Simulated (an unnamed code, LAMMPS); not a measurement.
# Convergence of a linear-scaling basis for amorphous polyisobutylene (as short chains C10H22) at 300 K (96 atoms), part 2 of 2

Wanted: errors and times of a linear-scaling basis for amorphous polyisobutylene (as short chains C10H22) at 300 K (96 atoms). A setting counts as converged where the r.m.s. difference of forces stays under 1 % of the r.m.s. force.

unnamed code; Kohn-Sham DFT, PBE+D3(BJ), PAW (set soft_2), plane waves.

The cell: 30 C and 66 H. The network of contacts between molecules at the start is that of the classical potential that made the cell. The density was typed from a rule of thumb and may lie off the real one at this temperature. The Brillouin zone is sampled at Γ only, in a cell whose shortest periodic width is 9 Å.

So far. Step 12 (Support functions medium, radius 4.88 Å): Forces differ from the reference by 5.8 meV/Å r.m.s., 0.65 % of their size, within a tolerance of 1 %; the energy by -3.4 meV/atom. It took 1.9 min and 11 cycles; the reference's time can't be set against it, since the two runs asked for unlike analyses.

### 14. What the reference run shows

With the settings judged, the reference run is read for its physics.

Length of the force by element:

```tsv
element	coordination	atoms	mean length of the force (eV/Å)	spread	least	most
C	all	30	2.04	0.579	0.982	3.69
H	all	66	1.04	0.555	0.251	2.79
```

Intrinsic-atomic-orbital charges by element:

```tsv
element	coordination	atoms	mean charge (e)	spread	least	most
C	all	30	-0.351	0.222	-0.550	0.0703
H	all	66	0.160	0.0135	0.118	0.192
```

States in the cell by windows of 1 eV, zero at the Fermi level; the larger projections on atomic orbitals stand beside the total:

```tsv
from (eV)	to (eV)	total	C p	H s	C s
-18	-17	6.0	0.7	1.1	4.1
-17	-16	6.0	1.0	1.1	3.9
-16	-15	0.0	0.0	0.0	0.0
-15	-14	6.0	0.9	1.6	3.4
-14	-13	15.7	3.0	4.9	7.5
-13	-12	8.3	1.6	2.6	4.1
-12	-11	6.0	1.5	2.0	2.4
-11	-10	0.4	0.2	0.1	0.1
-10	-9	9.1	4.3	2.3	2.3
-9	-8	4.8	2.8	1.3	0.6
-8	-7	22.3	15.6	5.8	0.5
-7	-6	21.1	14.3	6.2	0.4
-6	-5	27.5	17.4	9.6	0.2
-5	-4	27.4	17.6	9.5	0.2
-4	-3	21.9	15.6	5.9	0.4
-3	-2	3.4	2.5	0.8	0.1
-2	2	0.0	0.0	0.0	0.0
2	3	2.0	0.1	0.8	0.6
3	4	6.9	1.0	2.5	1.0
4	5	18.1	3.5	6.5	2.0
```

The curve was stored every 0.10 eV, coarse against its broadening of 0.08 eV, so these counts are rough.

The levels nearest the highest filled one (over half full), pooled over k-points and spins:

```tsv
level less the highest filled one (eV)	occupation
-0.646	2
-0.526	2
-0.367	2
-0.246	2
-0.170	2
0	2
5.54	0
6.38	0
6.68	0
6.74	0
6.83	0
6.90	0
```

Electrostatic potential energy in the bc plane at fractional x = 0.591, with atoms of H and C within 0.2 Å of it. With pseudopotentials it is smooth inside the atoms' cores, unlike the true potential.

Ten even steps from '_' (-42 eV) to '@' (5 eV), each cell a mean:
```
@@@@@@%%####@@@@@@@@@@@@@@%%%%##**==++####--::**%%@@
@@@@%%####%%@@@@@@@@@@%%----==__..**%%@@@@%%%%%%@@@@
@@@@####%%@@@@@@@@@@@@%%==--..____++@@@@@@@@@@@@@@@@
@@%%::::%%@@@@@@@@@@@@@@@@%%++..::##@@@@@@@@@@@@@@@@
@@%%++++@@@@@@@@@@@@@@@@@@@@%%####%%@@@@@@@@@@@@@@@@
@@@@@@@@@@@@@@@@@@@@@@@@@@@@@@@@@@@@@@@@@@@@@@@@@@@@
@@@@@@@@@@@@@@@@@@@@@@@@@@@@@@@@@@@@@@@@@@@@@@@@@@@@
@@%%%%@@@@@@@@@@@@@@@@@@@@@@@@@@@@@@@@@@@@@@@@@@@@@@
@@####@@@@@@@@@@@@@@@@@@@@@@@@@@@@@@@@@@@@@@@@@@@@@@
@@%%%%@@@@@@@@@@@@@@@@@@@@**==%%@@@@@@@@@@@@@@@@@@@@
@@@@@@@@@@@@@@@@@@@@@@@@@@++--%%@@@@@@@@@@@@@@@@@@@@
@@@@@@@@@@@@@@%%%%%%@@@@##++**%%@@@@@@@@@@@@@@@@@@@@
%%%%@@@@@@@@%%##****%%%%++..--%%@@@@@@@@@@@@@@@@@@@@
%%%%@@@@@@@@%%##++==**%%++::--**@@@@@@@@@@@@@@@@@@@@
@@@@@@@@@@@@@@%%****##%%%%##::--%%@@@@@@@@@@@@@@@@@@
@@@@@@@@@@@@@@@@%%%%@@@@@@@@####@@@@@@@@@@@@@@@@@@@@
@@@@@@@@@@@@@@@@@@@@@@@@@@@@@@@@@@@@@@@@@@@@@@@@@@@@
@@@@@@@@@@@@@@@@@@%%%%@@@@@@@@@@@@@@@@@@@@@@%%%%%%@@
%%@@@@@@@@@@@@@@@@**++%%@@@@@@@@@@@@@@@@@@%%==..==%%
##%%@@@@@@@@@@@@@@##++%%@@@@@@@@@@@@@@@@@@**______**
%%@@@@@@@@@@@@@@@@@@@@@@@@@@@@@@@@%%@@@@@@##::__::##
@@@@@@@@@@@@@@@@@@@@@@@@@@@@@@@@##++++##%%**++**##@@
@@@@@@@@##**@@@@@@@@@@@@@@@@@@%%--____==++____--%%@@
@@@@@@%%--::%%@@@@@@@@@@@@@@@@%%--____====____::%%@@
```
Columns run along b (9.4 Å; values clipped at the 3rd and 97th percentile), rows up along c (9.4 Å). Atoms in or near the plane, at fractional coordinates: H at (0.57, 0.38), H at (0.54, 0.57), C at (0.60, 0.89), C at (0.68, 0.03), C at (0.84, 0.02), C at (0.89, 0.17), H at (0.49, 0.91), H at (0.18, 0.01), H at (0.10, 0.83).

Valence density in the bc plane at fractional x = 0.591, with atoms of H and C within 0.2 Å of it. It is the smooth field of the valence electrons, not physical close to the nuclei.

Values in e/Å³, 13 rows by 16 columns, each cell a mean:
```
0.1 0.3 0.8 0.5 0.1 0.0 0.1 0.5 0.9 1.2 1.4 0.8 0.6 0.9 0.6 0.2
0.1 0.9 0.9 0.3 0.1 0.0 0.1 0.6 1.4 1.7 1.3 0.3 0.1 0.1 0.2 0.1
0.1 0.6 0.5 0.1 0.0 0.0 0.0 0.1 0.2 0.6 0.6 0.1 0.0 0.0 0.1 0.0
0.1 0.1 0.1 0.0 0.0 0.0 0.0 0.0 0.0 0.1 0.1 0.0 0.0 0.0 0.0 0.0
0.3 0.4 0.1 0.0 0.0 0.0 0.0 0.0 0.1 0.1 0.0 0.0 0.0 0.0 0.0 0.1
0.3 0.3 0.1 0.1 0.2 0.1 0.1 0.3 1.0 0.5 0.1 0.0 0.0 0.0 0.0 0.1
0.3 0.2 0.1 0.2 0.6 0.8 0.5 0.7 1.3 0.6 0.1 0.0 0.0 0.0 0.0 0.1
0.3 0.1 0.1 0.3 0.9 1.3 0.8 0.7 1.5 1.2 0.2 0.0 0.0 0.0 0.0 0.1
0.0 0.0 0.1 0.1 0.2 0.4 0.3 0.2 0.4 0.4 0.1 0.0 0.0 0.1 0.1 0.0
0.1 0.0 0.0 0.0 0.1 0.4 0.4 0.1 0.0 0.0 0.0 0.0 0.1 0.5 0.7 0.3
0.5 0.1 0.0 0.0 0.1 0.4 0.5 0.1 0.0 0.1 0.1 0.1 0.2 1.0 1.8 1.2
0.2 0.1 0.1 0.1 0.0 0.0 0.1 0.0 0.0 0.3 1.0 0.8 0.5 1.2 1.4 0.6
0.0 0.1 0.6 0.7 0.1 0.0 0.0 0.0 0.1 0.5 1.6 1.7 1.5 1.8 1.2 0.2
```
Columns run along b (9.4 Å), rows up along c (9.4 Å). Atoms in or near the plane, at fractional coordinates: H at (0.57, 0.38), H at (0.54, 0.57), C at (0.60, 0.89), C at (0.68, 0.03), C at (0.84, 0.02), C at (0.89, 0.17), H at (0.49, 0.91), H at (0.18, 0.01), H at (0.10, 0.83).

Mean intrinsic-atomic-orbital charges: C -0.35, H +0.16 e. The largest share in the top eV of filled states is C p (73 % of the projected weight), and in the lowest eV of empty states H s (55 % of the projected weight).

### 15. Structure statistics

Bonds and neighbours are counted at the geometry of the runs.

Density 0.864 g/cm³, 8.546 Å³ an atom.

g(r), total and by pair (bins of 0.1 Å):

```tsv
r (Å)	total	H-H	H-C	C-C
0.95	0.00	0.00	0.00	0.00
1.05	4.62	0.00	10.80	0.00
1.15	3.20	0.00	7.45	0.00
1.25	0.00	0.00	0.00	0.00
1.35	0.00	0.00	0.00	0.00
1.45	0.46	0.00	0.00	4.67
1.55	1.19	0.00	0.00	12.20
1.65	0.51	1.09	0.00	0.00
1.75	1.54	3.26	0.00	0.00
1.85	0.63	1.33	0.00	0.00
1.95	0.18	0.32	0.08	0.00
2.05	0.70	0.71	0.84	0.00
2.15	1.53	0.39	3.13	0.00
2.25	1.10	0.95	1.44	0.28
2.35	0.64	1.24	0.06	0.26
2.45	1.48	1.85	0.33	4.81
2.55	1.15	1.06	0.96	2.48
2.65	1.49	1.02	2.02	1.44
2.75	1.18	1.07	1.53	0.19
2.85	0.99	0.66	1.54	0.18
2.95	0.96	1.03	1.02	0.33
3.05	0.91	0.87	1.00	0.77
3.15	0.67	0.52	0.83	0.73
3.25	0.70	0.80	0.62	0.55
3.35	0.84	0.67	1.02	0.90
3.45	1.49	1.20	2.08	0.24
3.55	0.94	1.02	1.02	0.23
3.65	1.01	1.44	0.76	0.00
3.75	1.09	1.54	0.75	0.41
3.85	0.97	1.30	0.58	1.07
3.95	0.72	0.83	0.53	1.02
4.05	0.99	1.04	0.98	0.71
4.15	0.86	0.92	0.90	0.42
4.25	0.99	0.96	1.08	0.72
4.35	0.99	1.02	0.90	1.23
4.45	0.83	0.92	0.77	0.66
4.55	0.99	0.78	1.13	1.33
4.65	0.85	0.82	0.82	1.14
```

Bonds by pair of elements; cutoffs follow the first minimum of g(r), held within bounds set by covalent radii, and pairs that aren't listed don't count as bonded:

```tsv
pair A-B	cutoff (Å)	bonds	mean length (Å)	spread (Å)	shortest (Å)	B about A	A about B
H-C	1.34	66	1.10	0.033	1.03	1	2.2
C-C	1.85	27	1.53	0.036	1.45	1.8	1.8
```

How many atoms have how many bonded neighbours:

```tsv
element	mean	1	4
C	4	0	30
H	1	66	0
```

First main peaks of g(r), for some of the pairs, lie near 1.8 Å (H-H), 1.1 Å (H-C) and 1.5 Å (C-C). By these cutoffs all C atoms have 4 and all H atoms have 1 bonded neighbour.

A closer look about C8, which bears the longest force: 12 atoms, nearest first, numbered in the order of the input, with positions taken from that point.

```tsv
atom	x	y	z	distance (Å)	bonds	intrinsic-atomic-orbital charge (e)	Fx	Fy	Fz (eV/Å)
C8	0.00	0.00	0.00	0.00	4	-0.50	-3.40	-1.38	0.38
H26	0.71	0.36	-0.65	1.03	1	0.19	2.01	0.96	-1.69
H24	-0.24	-1.05	-0.26	1.11	1	0.15	0.12	0.35	-0.18
H25	-0.95	0.60	-0.17	1.14	1	0.15	0.84	-0.52	0.08
C7	0.40	0.06	1.43	1.48	4	0.07	0.04	1.67	1.38
C9	0.54	1.61	1.74	2.43	4	-0.51	-2.26	-0.66	0.70
C10	1.73	-0.61	1.66	2.48	4	-0.48	0.61	-1.25	0.38
C6	-0.67	-0.48	2.39	2.53	4	-0.29	-2.16	0.77	-0.23
H30	1.83	-1.47	0.95	2.53	1	0.15	0.07	0.21	0.99
H29	-0.43	2.13	1.43	2.60	1	0.15	0.58	-0.59	0.91
H27	1.17	2.08	1.05	2.61	1	0.18	1.78	0.55	-0.88
H22	-1.65	0.11	2.16	2.72	1	0.12	1.47	-0.08	0.71
```

The column of bonds counts only the pairs H-C within 1.34 Å, C-C within 1.85 Å; other neighbours, such as metal atoms beside each other in a compound, aren't counted, and periodic images can show an atom twice.

### 16. What came out

```json
{
  "free energy per atom": "-89.5111 eV/atom",
  "pressure": "2.41 GPa",
  "r.m.s. force component": "0.8877 eV/Å",
  "gap (highest filled to lowest empty level)": "5.545 eV",
  "wall time of the 10 DFT runs": "7.7 min"
}
```

Against plane waves at 420 eV, the forces differ by 5.9 meV/Å (0.66 %) with support functions medium. At 96 atoms the fastest of the runs at a preset level, support functions low, takes roughly 5.3 times the time of plane waves (whose run also made extra analyses, so the like-for-like ratio is larger), in 10 SCF cycles against 8. Differences between support functions and plane waves include what basis error the plane-wave run still has. The force difference hardly changes among these support-function runs, which points to the basis of the plane-wave reference as its main source. As the radius goes from 3.15 to 4.88 Å, the force difference goes from 5.9 to 5.8 meV/Å, and the time from 27 s to 1.9 min.

Between filled and empty levels lie 5.54 eV (at Γ alone); a semilocal functional tends to put such gaps too low. In a disordered cell it changes from sample to sample, and tail or defect levels can set it. Counting bonds as in the table, all C atoms have 4 and all H atoms have 1 bonded neighbour.

What to keep in mind: The force components of 0.89 eV/Å r.m.s. reflect the temperature of the frame as well as the gap between the generating potential and DFT, above all in bond lengths inside molecules. The pressure of 2.4 GPa is that of one thermal frame, in which the classical model's bond lengths enter as well as the volume, without the kinetic term and with the strain of bonds inside molecules.

Measured cost of this study's runs, whether or not they are used above (H11C5, 96 atoms), on shared hosts:

| program | run | level | k-mesh | cutoff | hardware | runs | wall time |
| --- | --- | --- | --- | --- | --- | --- | --- |
| unnamed code | SCF and DOS | PBE+D3(BJ) | 1×1×1 | 420 eV | 4 threads of Arm Neoverse V2 | 1 | 5 s |
| unnamed code | SCF | PBE+D3(BJ), medium-accuracy support functions | 1×1×1 | 420 eV | 4 threads of Arm Neoverse V2 | 7 | 27 s to 1.9 min each |
| unnamed code | SCF | PBE+D3(BJ), low-accuracy support functions | 1×1×1 | 420 eV | 4 threads of Arm Neoverse V2 | 1 | 27 s |
| unnamed code | SCF | PBE+D3(BJ), high-accuracy support functions | 1×1×1 | 420 eV | 4 threads of Arm Neoverse V2 | 1 | 74 s |

[Logs are printed without paths, hosts, clocks, repeated set-up lines and the standing remarks that a program may print on its own settings, such as how far it seeks lower states.]

[Hosts, paths, dates, database ids (printed as entryN), source tags and the programs' standing remarks are cut or masked in the printed files.]
